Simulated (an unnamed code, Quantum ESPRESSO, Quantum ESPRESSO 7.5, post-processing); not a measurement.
## C chain with a N atom on top of one atom: ballistic transmission

Aim: the zero-bias transmission with pwcond for this junction: C chain with a N atom on top of one atom.

Calculated with Quantum ESPRESSO 7.5; plane-wave DFT, PBE, GBRV ultrasoft pseudopotentials (cross-check by the unnamed code with PAW datasets).

This is a report of a sequence of runs, with most program output left out.

**1. Set-up**

The cell holds 14 atoms: 13 C and 1 N. Cell: a = 7.500 Å, b = 7.500 Å, c = 16.640 Å, α = 90.0°, β = 90.0°, γ = 90.0°. Regions: left lead, 6 atoms (6 C); channel, 2 atoms (1 C and 1 N); right lead, 6 atoms (6 C). Vacuum lies along a and b. The structure is stacked along c, and the current runs across the ab planes.

Coordinates:

```cif
data_structure
_symmetry_space_group_name_H-M 'P 1'
_symmetry_Int_Tables_number 1
_cell_length_a 7.5000
_cell_length_b 7.5000
_cell_length_c 16.6400
_cell_angle_alpha 90.000
_cell_angle_beta 90.000
_cell_angle_gamma 90.000
_cell_volume 936.00
loop_
_atom_site_label
_atom_site_type_symbol
_atom_site_fract_x
_atom_site_fract_y
_atom_site_fract_z
_atom_site_occupancy
C1 C 0.50000 0.50000 0.00000 1
C2 C 0.50000 0.50000 0.07692 1
C3 C 0.50000 0.50000 0.15385 1
C4 C 0.50000 0.50000 0.23077 1
C5 C 0.50000 0.50000 0.30769 1
C6 C 0.50000 0.50000 0.38462 1
C7 C 0.50000 0.50000 0.46154 1
N8 N 0.65412 0.50000 0.46154 1
C9 C 0.50000 0.50000 0.53846 1
C10 C 0.50000 0.50000 0.61538 1
C11 C 0.50000 0.50000 0.69231 1
C12 C 0.50000 0.50000 0.76923 1
C13 C 0.50000 0.50000 0.84615 1
C14 C 0.50000 0.50000 0.92308 1
```

This run has no spin polarisation although its electron count is odd. A spin-polarised state was not tried and may lie lower.

**2. SCF with pw.x**

One periodic cell holds a stretch of lead, the junction and more lead; the atoms stay as built.

scf.in reads:

```
&control
  prefix = 'scf'
  outdir = './out'
  pseudo_dir = './pseudo'
  calculation = 'scf'
  tprnfor = .true.
/
&system
  ibrav = 0
  nat = 14
  ntyp = 2
  ecutwfc = 34
  ecutrho = 170
  occupations = 'smearing'
  smearing = 'mv'
  degauss = 0.01
/
&electrons
  conv_thr = 1e-07
  mixing_beta = 0.25
  electron_maxstep = 120
  mixing_mode = 'local-TF'
/
ATOMIC_SPECIES
  C   12.0110  c_pbe_v1.2.uspp.F.UPF
  N   14.0070  n_pbe_v1.2.uspp.F.UPF
CELL_PARAMETERS angstrom
  7.50000000000000 0.00000000000000 0.00000000000000
  0.00000000000000 7.50000000000000 0.00000000000000
  0.00000000000000 0.00000000000000 16.64000000000000
ATOMIC_POSITIONS crystal
  C   0.500000000000 0.500000000000 0.000000000000
  C   0.500000000000 0.500000000000 0.076923076923
  C   0.500000000000 0.500000000000 0.153846153846
  C   0.500000000000 0.500000000000 0.230769230769
  C   0.500000000000 0.500000000000 0.307692307692
  C   0.500000000000 0.500000000000 0.384615384615
  C   0.500000000000 0.500000000000 0.461538461538
  N   0.654120000000 0.500000000000 0.461538461538
  C   0.500000000000 0.500000000000 0.538461538462
  C   0.500000000000 0.500000000000 0.615384615385
  C   0.500000000000 0.500000000000 0.692307692308
  C   0.500000000000 0.500000000000 0.769230769231
  C   0.500000000000 0.500000000000 0.846153846154
  C   0.500000000000 0.500000000000 0.923076923077
K_POINTS automatic
  1 1 3 0 0 0
```

The run is started by

```
$ OMP_NUM_THREADS=1 mpirun -n 2 pw.x -nk 1 -in scf.in > scf.out
```

Numbers from this step:

```
free energy  : -2287.4387 eV
Fermi energy : -3.547 eV
```

The run needed 19 iterations to bring the estimated error under 1e-07 Ry; the largest force on any atom, held or free, is 16.19 eV/Å.

**3. Transmission with pwcond.x**

prefixt takes both regions from one run: the lead from 0 to bdl, the scattering region from bdl to bds (units of alat). ikind = 1 puts the same lead on both sides. The program's T_tot counts both spins in a run without spin; the tables below give T per spin.

cond.in reads:

```
&inputcond
  outdir = './out'
  prefixt = 'scf'
  tran_file = 'cond.dat'
  bdl = 0.6826666667
  bds = 2.2186666667
  ikind = 1
  ewind = 4.0
  epsproj = 1e-05
  nz1 = 7
  energy0 = 2.0
  denergy = -0.1
/
1
  0.00000000 0.00000000 1.00000000
41
```

The run is started by

```
$ OMP_NUM_THREADS=1 mpirun -n 2 pwcond.x -in cond.in > cond.out
```

The run finished, but its numbers are not taken as the system's. The fault: a transmission that the second code doesn't bear out within a factor of two.

**4. Transmission with pwcond.x**

cond.w.in is the input of step 3 with these lines changed:

```diff
@@ -3,3 +3,3 @@
   prefixt = 'scf'
-  tran_file = 'cond.dat'
+  tran_file = 'cond.w.dat'
   bdl = 0.6826666667
@@ -9,3 +9,3 @@
   epsproj = 1e-05
-  nz1 = 7
+  nz1 = 3
   energy0 = 2.0
```

The run is started by

```
$ OMP_NUM_THREADS=1 mpirun -n 2 pwcond.x -in cond.w.in > cond.w.out
```

The run finished, but its numbers are not taken as the system's. The fault: a transmission that the second code doesn't bear out within a factor of two.

**5. Transmission with pwcond.x, with bdl = 4.096 Å in length**

Another try, with an input changed as a hurried user might.

cond.bad.in is the input of step 3 with these lines changed:

```diff
@@ -3,4 +3,4 @@
   prefixt = 'scf'
-  tran_file = 'cond.dat'
-  bdl = 0.6826666667
+  tran_file = 'cond.bad.dat'
+  bdl = 0.5461333333
   bds = 2.2186666667
```

The run is started by

```
$ OMP_NUM_THREADS=1 mpirun -n 2 pwcond.x -in cond.bad.in > cond.bad.out
```

The run finished, but its numbers are not taken as the system's. The fault: a lead boundary that cuts the period.

**6. Cross-check with the unnamed code**

A second code with its own PAW datasets, on the same atoms.

Level of this step: plane-wave DFT, PBE, unnamed-code PAW (unnamed code).

input.yaml reads:

```yaml
crystal:
  lattice:
    - [7.5, 0.0, 0.0]
    - [0.0, 7.5, 0.0]
    - [0.0, 0.0, 16.64]
  atoms:
    - { symbol: C, position: [0.5, 0.5, 0.0] }
    - { symbol: C, position: [0.5, 0.5, 0.0769230769] }
    - { symbol: C, position: [0.5, 0.5, 0.1538461538] }
    - { symbol: C, position: [0.5, 0.5, 0.2307692308] }
    - { symbol: C, position: [0.5, 0.5, 0.3076923077] }
    - { symbol: C, position: [0.5, 0.5, 0.3846153846] }
    - { symbol: C, position: [0.5, 0.5, 0.4615384615] }
    - { symbol: "N", position: [0.65412, 0.5, 0.4615384615] }
    - { symbol: C, position: [0.5, 0.5, 0.5384615385] }
    - { symbol: C, position: [0.5, 0.5, 0.6153846154] }
    - { symbol: C, position: [0.5, 0.5, 0.6923076923] }
    - { symbol: C, position: [0.5, 0.5, 0.7692307692] }
    - { symbol: C, position: [0.5, 0.5, 0.8461538462] }
    - { symbol: C, position: [0.5, 0.5, 0.9230769231] }
kpoints:
  mp_grid: { grid: [1, 1, 4] }
hamiltonian:
  xc: pbe
scf:
  occupations: { method: fermi_dirac, width: 0.1 }
  convergence: { dr2_threshold: 1.0e-08 }
output:
  transmission:
    leads: [[0, 1]]
    e_range: [-2.0, 2.0]
    de: 0.05
    kmesh: [1, 1]
    reduced_basis: true
  write_potential: true
  write_density: true
  volumetric_format: npy
```

The run is started by

```
$ dft run input.yaml --threads 2 --pin off --max-ram 4096MiB --backend cpu --events-out ev --progress --plain --runs-dir out
```

The job ended after 25 s (2 threads; peak memory 0.78 GiB; 48 s of CPU time).

Numbers from this step:

- free energy: -3627.4428 eV
- energy at zero smearing: -3627.3949 eV
- smearing term TS: 0.09585 eV
- Fermi energy: -3.384 eV
- symmetry operations: 4
- transmission at the Fermi level, one spin: 0.9833
- lead channels at the Fermi level, one spin: 2
- step of the lead's Hamiltonian over a period: 9.4 meV

Per spin. The transmission by energy, zero at the Fermi level:

| energy (eV) | transmission |
| --- | --- |
| -2.000 | 1.45 |
| -1.800 | 1.43 |
| -1.600 | 1.40 |
| -1.400 | 1.37 |
| -1.200 | 1.33 |
| -1.000 | 1.28 |
| -0.800 | 1.23 |
| -0.600 | 1.17 |
| -0.400 | 1.11 |
| -0.200 | 1.04 |
| 0.000 | 0.983 |
| 0.200 | 0.935 |
| 0.400 | 0.908 |
| 0.600 | 0.909 |
| 0.800 | 0.943 |
| 1.000 | 1.00 |
| 1.200 | 1.09 |
| 1.400 | 1.18 |
| 1.600 | 1.28 |
| 1.800 | 1.37 |
| 2.000 | 1.45 |

Per spin. The open channels stays at 2 for energy from -2 to 2 eV.

**7. All levels side by side**

All levels:

```
                   step  T at the Fermi level (per spin)  conductance (G0)  r.m.s. T(E) from the first  CPU time of the step (s)  peak memory (GiB)
                unnamed                           0.9833                 -                           0                     48.09              0.779
                 pwcond                          0.01481           0.01481                      0.1598                         -                  -
pwcond, changed setting                         0.007791          0.007791                      0.1608                         -                  -
```

Per spin. Table of transmission by energy, zero at the Fermi level:

```
energy (eV)  unnamed  pwcond  pwcond, changed setting
      -2.00    1.45    1.48                     1.49
      -1.90    1.44    1.47                     1.48
      -1.80    1.43    1.46                     1.46
      -1.70    1.41    1.45                     1.45
      -1.60    1.40    1.44                     1.44
      -1.50    1.38    1.42                     1.42
      -1.40    1.37    1.40                     1.40
      -1.20    1.33    1.36                     1.36
      -1.10    1.31    1.34                     1.34
      -1.00    1.28    1.32                     1.32
      -0.90    1.26    1.29                     1.29
      -0.80    1.23    1.26                     1.26
      -0.70    1.20    1.23                     1.23
      -0.60    1.17    1.20                     1.20
      -0.50    1.14    1.16                     1.17
      -0.40    1.11    1.13                     1.13
      -0.30    1.08    1.08                     1.08
      -0.20    1.04    1.02                     1.03
      -0.10    1.01   0.888                    0.894
       0.00   0.983  0.0148                  0.00779
       0.10   0.957    1.07                     1.07
       0.20   0.935    1.02                     1.02
       0.30   0.918   0.981                    0.982
       0.40   0.908   0.953                    0.954
       0.50   0.905   0.932                    0.934
       0.60   0.909   0.920                    0.921
       0.70   0.922   0.915                    0.917
       0.80   0.943   0.920                    0.921
       0.90   0.970   0.933                    0.934
       1.00    1.00   0.954                    0.955
       1.10    1.04   0.983                    0.984
       1.20    1.09    1.02                     1.02
       1.40    1.18    1.11                     1.11
       1.50    1.23    1.16                     1.16
       1.60    1.28    1.21                     1.21
       1.70    1.32    1.26                     1.26
       1.80    1.37    1.30                     1.31
       1.90    1.41    1.35                     1.35
       2.00    1.45    1.39                     1.39
```

**8. Outcome**

| Property | Result |
| --- | --- |
| conductance by pwcond, in doubt | 0.0148 G₀ |
| conductance by the unnamed code | 0.983 G₀ |

pwcond (PBE, GBRV ultrasoft) gives 0.0148 G₀ and the unnamed code (PAW) 0.983 G₀ a cell at the Fermi level; the pwcond value is in doubt, since it shows a transmission that the second code doesn't bear out within a factor of two. No independent third code was run. The geometry is as built, not relaxed, and the leads are short. The runs have no spin polarisation although the electron count is odd.

[Logs are printed without paths, hosts, clocks, repeated set-up lines and the standing remarks that a program may print on its own settings, such as how far it seeks lower states.]

[Hosts, paths, dates, database ids (printed as entryN), source tags and the programs' standing remarks are cut or masked in the printed files.]

[Maps of the electrostatic potential energy from the unnamed code leave out the sawtooth potential of an applied field or a dipole correction, so their vacuum need not be flat; planar profiles and work functions include it.]
